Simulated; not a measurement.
**Co(0001) / 5 layers hBN / Co(0001) under bias**

Wanted: I(V), the biased transmission and the potential profile of Co(0001) / 5 layers hBN / Co(0001).

Main program and level: unnamed code; plane-wave DFT, PBE+D3(BJ), PAW files, collinear spin; relaxation of a short slab with its lowest layers held, in the first sound run; inputs show where later runs differ.

This is a report of a sequence of runs, with most program output left out.

**1. Starting point**

The cell holds 18 atoms: 8 Co, 5 N and 5 B. Its edges and angles: a = 2.505 Å, b = 2.505 Å, c = 44.788 Å, α = 90.0°, β = 90.0°, γ = 120.0°. It derives from BN and Co. Vacuum lies along c.

Structure file:

```xyz
18
Lattice="2.5054 0.0000 0.0000 -1.2527 2.1697 0.0000 0.0000 0.0000 44.7879" Properties=species:S:1:pos:R:3
Co    0.0000    1.4465    6.0000
Co    0.0000    0.0000    8.0447
Co    0.0000    1.4465   10.0893
Co    0.0000    0.0000   12.1339
N     0.0000    0.0000   14.2340
B     0.0000    1.4465   14.2340
N     0.0000    1.4465   17.5639
B     0.0000    0.0000   17.5639
N     0.0000    0.0000   20.8940
B     0.0000    1.4465   20.8940
N     0.0000    1.4465   24.2240
B     0.0000    0.0000   24.2240
N     0.0000    0.0000   27.5540
B     0.0000    1.4465   27.5540
Co    0.0000    0.0000   29.6539
Co    0.0000    1.4465   31.6986
Co    0.0000    0.0000   33.7432
Co    0.0000    1.4465   35.7879
```

**2. Relaxing the junction's middle**

The distances at the junction aren't known in advance. A short slab of four layers a side finds them cheaply; its lowest layers are held. D3(BJ) dispersion is added in case the barrier binds weakly; it also acts between the metal's atoms, where it tends to overbind.

File input.yaml:

```yaml
crystal:
  lattice:
    - [2.5054, 0.0, 0.0]
    - [-1.2527, 2.1697400466, 0.0]
    - [0.0, 0.0, 44.7879]
  atoms:
    - { symbol: Co, position: [0.3333333333, 0.6666666667, 0.1339647539], spin: 2.0 }
    - { symbol: Co, position: [0.0, 0.0, 0.1796165929], spin: 2.0 }
    - { symbol: Co, position: [0.3333333333, 0.6666666667, 0.2252684319], spin: 2.0 }
    - { symbol: Co, position: [0.0, 0.0, 0.2709202709], spin: 2.0 }
    - { symbol: "N", position: [0.0, 0.0, 0.3178079347] }
    - { symbol: B, position: [0.3333333333, 0.6666666667, 0.3178079347] }
    - { symbol: "N", position: [0.3333333333, 0.6666666667, 0.3921583731] }
    - { symbol: B, position: [0.0, 0.0, 0.3921583731] }
    - { symbol: "N", position: [0.0, 0.0, 0.4665088115] }
    - { symbol: B, position: [0.3333333333, 0.6666666667, 0.4665088115] }
    - { symbol: "N", position: [0.3333333333, 0.6666666667, 0.5408592499] }
    - { symbol: B, position: [0.0, 0.0, 0.5408592499] }
    - { symbol: "N", position: [0.0, 0.0, 0.6152096883] }
    - { symbol: B, position: [0.3333333333, 0.6666666667, 0.6152096883] }
    - { symbol: Co, position: [0.0, 0.0, 0.6620973522], spin: 2.0 }
    - { symbol: Co, position: [0.3333333333, 0.6666666667, 0.7077491912], spin: 2.0 }
    - { symbol: Co, position: [0.0, 0.0, 0.7534010302], spin: 2.0 }
    - { symbol: Co, position: [0.3333333333, 0.6666666667, 0.7990528692], spin: 2.0 }
magnetization:
  spin_polarized: true
kpoints:
  mp_grid: { grid: [12, 12, 1] }
hamiltonian:
  xc: pbe
  dispersion: d3bj
scf:
  occupations: { method: fermi_dirac, width: 0.1 }
relax:
  f_tol: 0.03
  max_steps: 80
  constraints: [{ sites: [0, 1] }]
output:
  write_potential: true
  write_density: true
  volumetric_format: npy
```

On the command line:

```
$ dft run input.yaml --threads 4 --pin off --max-ram 15360MiB --backend cpu --events-out ev --progress --plain --runs-dir out
```

It took 8.3 min on 4 threads of Arm Neoverse V1, shared host; peak memory 1.4 GiB.

Relaxation path:

```
step  energy less that of the first step (eV)  largest force component (eV/Å)
   1                                   0.0000                          1.3284
   2                                  -0.2383                          0.5148
   3                                  -0.2928                          0.2351
   4                                  -0.3049                          0.0321
   5                                  -0.3068                          0.0067
   6                                  -0.3099                          0.0569
   7                                  -0.3118                          0.0695
   8                                  -0.3142                          0.0726
   9                                  -0.3150                          0.0301
  10                                  -0.3151                          0.0102
```

The atoms that moved most (Å):

```
atom     dx     dy      dz  length
Co18  0.000  0.000  -0.806   0.806
Co17  0.000  0.000  -0.700   0.700
Co16  0.000  0.000  -0.672   0.672
 N13  0.000  0.000  -0.563   0.563
Co15  0.000  0.000  -0.550   0.550
 B14  0.000  0.000  -0.440   0.440
 N11  0.000  0.000  -0.388   0.388
 B12  0.000  0.000  -0.388   0.388
```

This step gave:

| Item | Value |
| --- | --- |
| free energy | -43723.0050 eV |
| energy at zero smearing | -43722.8792 eV |
| Fermi energy | 7.960 eV |
| magnetization | 13.01 μB |
| absolute magnetization | 14.48 μB |

The largest force component on a free atom ends at 0.010 eV/Å, under the tolerance of 0.03, after 10 steps.

**3. The bias sweep**

Bulk layers are now laid under and over the relaxed middle, so that the leads repeat exactly. The density is solved on a 9×9 mesh with one point along the slab's normal, since vacuum closes the cell; the transmission takes a finer 24×24 mesh, because tunnelling weighs small parts of the zone. The current is taken at 300 K, and the energy step of 0.036 eV resolves that Fermi function; the density is filled with the wider smearing of 0.1 eV, which the coarser mesh needs. The outer part of each lead acts as a reservoir.

This step: plane-wave DFT, PBE, PAW files, collinear spin; density and current solved under bias between two reservoirs (Landauer), middle relaxed in a short slab, bulk layers laid on.

System of this step: Co(0001) / 5 layers hBN / Co(0001). The cell holds 35 atoms: 25 Co, 5 N and 5 B. Cell: a = 2.505 Å, b = 2.505 Å, c = 77.875 Å, α = 90.0°, β = 90.0°, γ = 120.0°. It derives from BN and Co. Regions: left lead, 13 atoms (13 Co); barrier, 10 atoms (5 N and 5 B); right lead, 12 atoms (12 Co). Vacuum lies along c.

File input.yaml:

```yaml
crystal:
  lattice:
    - [2.5054, 0.0, 0.0]
    - [-1.2527, 2.1697400466, 0.0]
    - [0.0, 0.0, 77.8753828855]
  atoms:
    - { symbol: Co, position: [0.0, 0.0, 0.0898871985], spin: 2.0 }
    - { symbol: Co, position: [0.3333333333, 0.6666666667, 0.1161426071], spin: 2.0 }
    - { symbol: Co, position: [0.0, 0.0, 0.1423980158], spin: 2.0 }
    - { symbol: Co, position: [0.3333333333, 0.6666666667, 0.1686534244], spin: 2.0 }
    - { symbol: Co, position: [0.0, 0.0, 0.194908833], spin: 2.0 }
    - { symbol: Co, position: [0.3333333333, 0.6666666667, 0.2211642417], spin: 2.0 }
    - { symbol: Co, position: [0.0, 0.0, 0.2474196503], spin: 2.0 }
    - { symbol: Co, position: [0.3333333333, 0.6666666667, 0.2736750589], spin: 2.0 }
    - { symbol: Co, position: [0.0, 0.0, 0.2999304676], spin: 2.0 }
    - { symbol: Co, position: [0.3333333333, 0.6666666667, 0.3261858762], spin: 2.0 }
    - { symbol: Co, position: [0.0, 0.0, 0.3524412848], spin: 2.0 }
    - { symbol: Co, position: [0.3333333333, 0.6666666667, 0.3781303175], spin: 2.0 }
    - { symbol: Co, position: [0.0, 0.0, 0.4028491323], spin: 2.0 }
    - { symbol: "N", position: [0.0, 0.0, 0.4299700916] }
    - { symbol: B, position: [0.3333333333, 0.6666666667, 0.4283838135] }
    - { symbol: "N", position: [0.3333333333, 0.6666666667, 0.470495284] }
    - { symbol: B, position: [0.0, 0.0, 0.4704922522] }
    - { symbol: "N", position: [0.0, 0.0, 0.5128706678] }
    - { symbol: B, position: [0.3333333333, 0.6666666667, 0.5128697294] }
    - { symbol: "N", position: [0.3333333333, 0.6666666667, 0.5552171772] }
    - { symbol: B, position: [0.0, 0.0, 0.5552178498] }
    - { symbol: "N", position: [0.0, 0.0, 0.5957265438] }
    - { symbol: B, position: [0.3333333333, 0.6666666667, 0.5973163345] }
    - { symbol: Co, position: [0.0, 0.0, 0.6228648578], spin: 2.0 }
    - { symbol: Co, position: [0.3333333333, 0.6666666667, 0.6475587152], spin: 2.0 }
    - { symbol: Co, position: [0.0, 0.0, 0.6738141238], spin: 2.0 }
    - { symbol: Co, position: [0.3333333333, 0.6666666667, 0.7000695324], spin: 2.0 }
    - { symbol: Co, position: [0.0, 0.0, 0.7263249411], spin: 2.0 }
    - { symbol: Co, position: [0.3333333333, 0.6666666667, 0.7525803497], spin: 2.0 }
    - { symbol: Co, position: [0.0, 0.0, 0.7788357583], spin: 2.0 }
    - { symbol: Co, position: [0.3333333333, 0.6666666667, 0.805091167], spin: 2.0 }
    - { symbol: Co, position: [0.0, 0.0, 0.8313465756], spin: 2.0 }
    - { symbol: Co, position: [0.3333333333, 0.6666666667, 0.8576019842], spin: 2.0 }
    - { symbol: Co, position: [0.0, 0.0, 0.8838573929], spin: 2.0 }
    - { symbol: Co, position: [0.3333333333, 0.6666666667, 0.9101128015], spin: 2.0 }
magnetization:
  spin_polarized: true
kpoints:
  mp_grid: { grid: [9, 9, 1] }
hamiltonian:
  xc: pbe
scf:
  occupations: { method: fermi_dirac, width: 0.1 }
  max_iter: 80
output:
  current_voltage:
    leads: [[4, 6], [29, 31]]
    bias: [0.25, 0.5, 1.0]
    kmesh: [24, 24]
    de: 0.036
    electrode_ends: [12, 23]
  write_potential: true
  write_density: true
  volumetric_format: npy
  elf: true
```

Wall time 48 min (4 threads); peak memory 5.7 GiB; 3 h of CPU time.

Numbers from this step:

| Item | Value |
| --- | --- |
| free energy | -130863.2951 eV |
| energy at zero smearing | -130862.8864 eV |
| Fermi energy | 12.79 eV |
| magnetization | 39.51 μB |
| absolute magnetization | 44.01 μB |
| conductance at 0 V | 1.04e9 S/m² |
| conductance at 0 V per cell | 7.26e-7 G₀ |
| current at 0.25 V | 1.38e-11 A |
| voltage drop at 0.25 V | 0.2496 V |
| current at 0.5 V | 2.68e-11 A |
| voltage drop at 0.5 V | 0.4991 V |
| current at 1 V | 5.16e-11 A |
| voltage drop at 1 V | 0.9982 V |
| cell area | 5.436 Å² |
| I/V at the lowest positive bias, per cell | 7.10e-7 G₀ |

Cell area 5.436 Å². The current through one cell by bias:

```
bias (V)  I (pA)  current ampere up (pA)  current_ampere down (pA)
   0.000       0                       0                         0
   0.250    13.8                    11.9                      1.83
   0.500    26.8                    23.3                      3.46
   1.000    51.6                    41.9                      9.68
```

Curves for up to five of the biases; the window between the two Fermi levels is ±V/2. Transmission per spin, zone mean, spin up against energy, zero at the mean Fermi level; read off at these points:

```
energy (eV)     0 V  0.25 V   0.5 V     1 V
     -0.792       -       -       -  5.3e-7
     -0.720       -       -       -  6.3e-7
     -0.648       -       -       -  6.7e-7
     -0.540       -       -  2.3e-6  6.7e-7
     -0.468       -       -  1.0e-6  8.2e-7
     -0.396       -  1.2e-6  1.1e-6  8.2e-7
     -0.324       -  1.2e-6  1.1e-6  1.0e-6
     -0.252  1.2e-6  1.2e-6  1.2e-6  9.2e-7
     -0.144  1.2e-6  1.2e-6  1.2e-6  1.1e-6
     -0.072  1.2e-6  1.2e-6  1.2e-6  1.1e-6
      0.000  1.3e-6  1.2e-6  1.2e-6  1.1e-6
      0.072  1.3e-6  1.2e-6  1.2e-6  1.1e-6
      0.144  1.3e-6  1.3e-6  1.2e-6  1.1e-6
      0.252  1.3e-6  1.3e-6  1.3e-6  1.2e-6
      0.324       -  1.3e-6  1.3e-6  1.2e-6
      0.396       -  1.3e-6  1.3e-6  1.2e-6
      0.468       -       -  1.3e-6  1.2e-6
      0.540       -       -  1.3e-6  1.2e-6
      0.648       -       -       -  1.3e-6
      0.720       -       -       -  1.3e-6
      0.792       -       -       -  1.2e-6
```

Curves for up to five of the biases; the window between the two Fermi levels is ±V/2. Transmission per spin, zone mean, spin down against energy, zero at the mean Fermi level; read off at these points:

```
energy (eV)     0 V  0.25 V   0.5 V     1 V
     -0.792       -       -       -  9.6e-8
     -0.720       -       -       -  8.0e-8
     -0.648       -       -       -  1.2e-7
     -0.540       -       -  9.9e-8  1.2e-7
     -0.468       -       -  1.1e-7  1.4e-7
     -0.396       -  7.2e-8  1.1e-7  1.5e-7
     -0.324       -  1.3e-7  1.6e-7  2.2e-7
     -0.252  2.5e-7  1.2e-7  9.6e-8  1.3e-7
     -0.216  3.5e-7  9.3e-8  6.7e-8  1.6e-7
     -0.144  2.1e-7  1.4e-7  1.0e-7  1.4e-7
     -0.072  2.3e-7  1.9e-7  1.3e-7  2.7e-7
      0.000  1.7e-7  1.9e-7  1.9e-7  6.9e-8
      0.072  2.1e-7  2.1e-7  2.3e-7  1.7e-7
      0.144  3.1e-7  2.2e-7  2.4e-7  9.6e-8
      0.252  3.5e-7  3.1e-7  3.0e-7  2.6e-7
      0.324       -  3.9e-7  3.7e-7  4.7e-7
      0.396       -  5.4e-7  5.0e-7  4.9e-7
      0.468       -       -  3.2e-7  1.5e-6
      0.540       -       -  6.1e-7  7.2e-7
      0.648       -       -       -  1.1e-6
      0.720       -       -       -  1.3e-6
      0.792       -       -       -  1.5e-6
```

Table of open channels of the leads at 0 V, zone mean by energy, zero at the Fermi level:

```
energy (eV)  channels left up  channels_left down  channels right up  channels_right down
     -0.288             0.531                1.23              0.531                 1.23
     -0.252             0.531                1.26              0.531                 1.26
     -0.216             0.573                1.27              0.531                 1.27
     -0.180             0.594                1.27              0.594                 1.27
     -0.144             0.562                1.29              0.562                 1.29
     -0.108             0.583                1.28              0.583                 1.28
     -0.072             0.583                1.23              0.583                 1.23
     -0.036             0.583                1.30              0.583                 1.30
      0.000             0.583                1.26              0.583                 1.26
      0.036             0.583                1.32              0.583                 1.32
      0.072             0.573                1.27              0.573                 1.27
      0.108             0.573                1.31              0.573                 1.31
      0.144             0.562                1.31              0.562                 1.31
      0.180             0.542                1.24              0.542                 1.24
      0.216             0.562                1.24              0.562                 1.24
      0.252             0.604                1.24              0.604                 1.24
      0.288             0.604                1.20              0.604                 1.20
```

Hartree potential energy less that at 0 V, planar mean against z:

```
z (Å)  0.25 V (eV)  0.5 V (eV)  1 V (eV)
  0.0     -0.00316    -0.00593   -0.0152
  2.5       0.0560       0.112     0.224
  5.0        0.112       0.223     0.448
  7.5        0.122       0.243     0.487
 10.0        0.122       0.243     0.487
 12.5        0.122       0.243     0.487
 15.0        0.122       0.243     0.487
 17.5        0.122       0.243     0.486
 20.0        0.122       0.243     0.487
 22.5        0.122       0.243     0.487
 25.0        0.122       0.243     0.487
 27.5        0.122       0.243     0.487
 30.0        0.122       0.243     0.486
 32.5        0.118       0.236     0.473
 35.0       0.0866       0.173     0.348
 37.5       0.0495      0.0991     0.199
 40.0     -0.00379    -0.00746   -0.0140
 42.5      -0.0580      -0.116    -0.231
 45.0      -0.0971      -0.194    -0.387
 47.5       -0.125      -0.251    -0.501
 50.0       -0.128      -0.256    -0.512
 52.5       -0.128      -0.257    -0.513
 55.0       -0.128      -0.257    -0.513
 57.5       -0.128      -0.256    -0.511
 60.0       -0.128      -0.255    -0.510
 62.5       -0.128      -0.256    -0.512
 65.0       -0.128      -0.257    -0.513
 67.5       -0.129      -0.257    -0.513
 70.0       -0.128      -0.256    -0.510
 72.5       -0.124      -0.247    -0.500
 75.0      -0.0706      -0.141    -0.290
 77.5      -0.0120     -0.0236   -0.0511
```

Spin density in the ca plane at fractional y = 1.000, with atoms of Co and N and B within 0.2 Å of it.

Ten even steps from '0' (0.0 e/Å³) to '9' (4.9 e/Å³), each cell a mean:
```
00000551000000015300000000000000000000000000
00000110000000001000000000000000000000000000
00000000000000000000000000000000000000000000
00000000000000000000000000000000000000000000
00000000000000000000000000000000000000000000
00000000000000000000000000000000000000000000
00000330000000003200000000000000000000000000
00001881000000029610000000000000000000000000
```
Columns run along c (16.0 Å, from fractional 0.33 to 0.53 of the cell), rows up along a (2.5 Å). Atoms in or near the plane, at fractional coordinates: Co at (0.35, 0.00), Co at (0.40, 0.00), N at (0.43, 0.00), B at (0.47, 0.00), N at (0.51, 0.00).

Electrostatic potential energy in the ca plane at fractional y = 1.000, with atoms of Co and N and B within 0.2 Å of it. With pseudopotentials it is smooth inside the atoms' cores, unlike the true potential.

Ten even steps from '0' (-51 eV) to '9' (16 eV), each cell a mean:
```
99983003799999720048830279999721389999820389
89986336899889853368974699999865799999965799
67998778997679987789988899999988899999988899
57899999986568999999987899999988999999987899
67999889997678998899988899999988999999988899
88997557998889864579986799999977899999976899
99984114899999731148851389999742589999842489
99972002799999620037820179999610289999710289
```
Columns run along c (16.0 Å, from fractional 0.33 to 0.53 of the cell; values clipped at the 3rd and 97th percentile), rows up along a (2.5 Å). Atoms in or near the plane, at fractional coordinates: Co at (0.35, 0.00), Co at (0.40, 0.00), N at (0.43, 0.00), B at (0.47, 0.00), N at (0.51, 0.00).

ELF in the ca plane at fractional y = 1.000, with atoms of Co and N and B within 0.2 Å of it. It is the smooth field of the valence electrons, not physical close to the nuclei.

Ten even steps from '0' (0.02) to '9' (0.97), each cell a mean:
```
23314884133233149831563685102311231015863675
12222442221122224411578874002566641004788874
11121111211112211111367652003577752002577652
21122222211211222222233320003567652001233321
21122112211211221222245531003577752001355531
11221221221112212211478863002577741003688863
22213773122223147621575775002333331015775775
33314995123333159941650486101200021016841575
```
Columns run along c (16.0 Å, from fractional 0.33 to 0.53 of the cell), rows up along a (2.5 Å). Atoms in or near the plane, at fractional coordinates: Co at (0.35, 0.00), Co at (0.40, 0.00), N at (0.43, 0.00), B at (0.47, 0.00), N at (0.51, 0.00).

The biased cycles converged, and the potential of a lead differs from one period to the next by at most 22 meV, within some hundredths of an eV as wanted.

By hand: at 1 V the transmission averages 6.7e-7 per spin between −V/2 and V/2, so I ≈ G0 T V = 7.748×10⁻⁵ S × 6.7e-7 × 1 V = 5.2e-11 A, against 5.2e-11 A from the program's sum.

**4. Slope of the curve**

This step: plane-wave DFT, PBE, PAW files, collinear spin; density and current solved under bias between two reservoirs (Landauer), differences of the sweep.

dI/dV by differences against bias:

```
bias (V)  dI/dV by differences (G0 a cell)
   0.125                            7.1e-7
   0.375                            6.7e-7
   0.750                            6.4e-7
```

(Part 1 of 2 ends here.)

[Logs are printed without paths, hosts, clocks, repeated set-up lines and the standing remarks that a program may print on its own settings, such as how far it seeks lower states.]

[Hosts, paths, dates, database ids (printed as entryN), source tags and the programs' standing remarks are cut or masked in the printed files.]
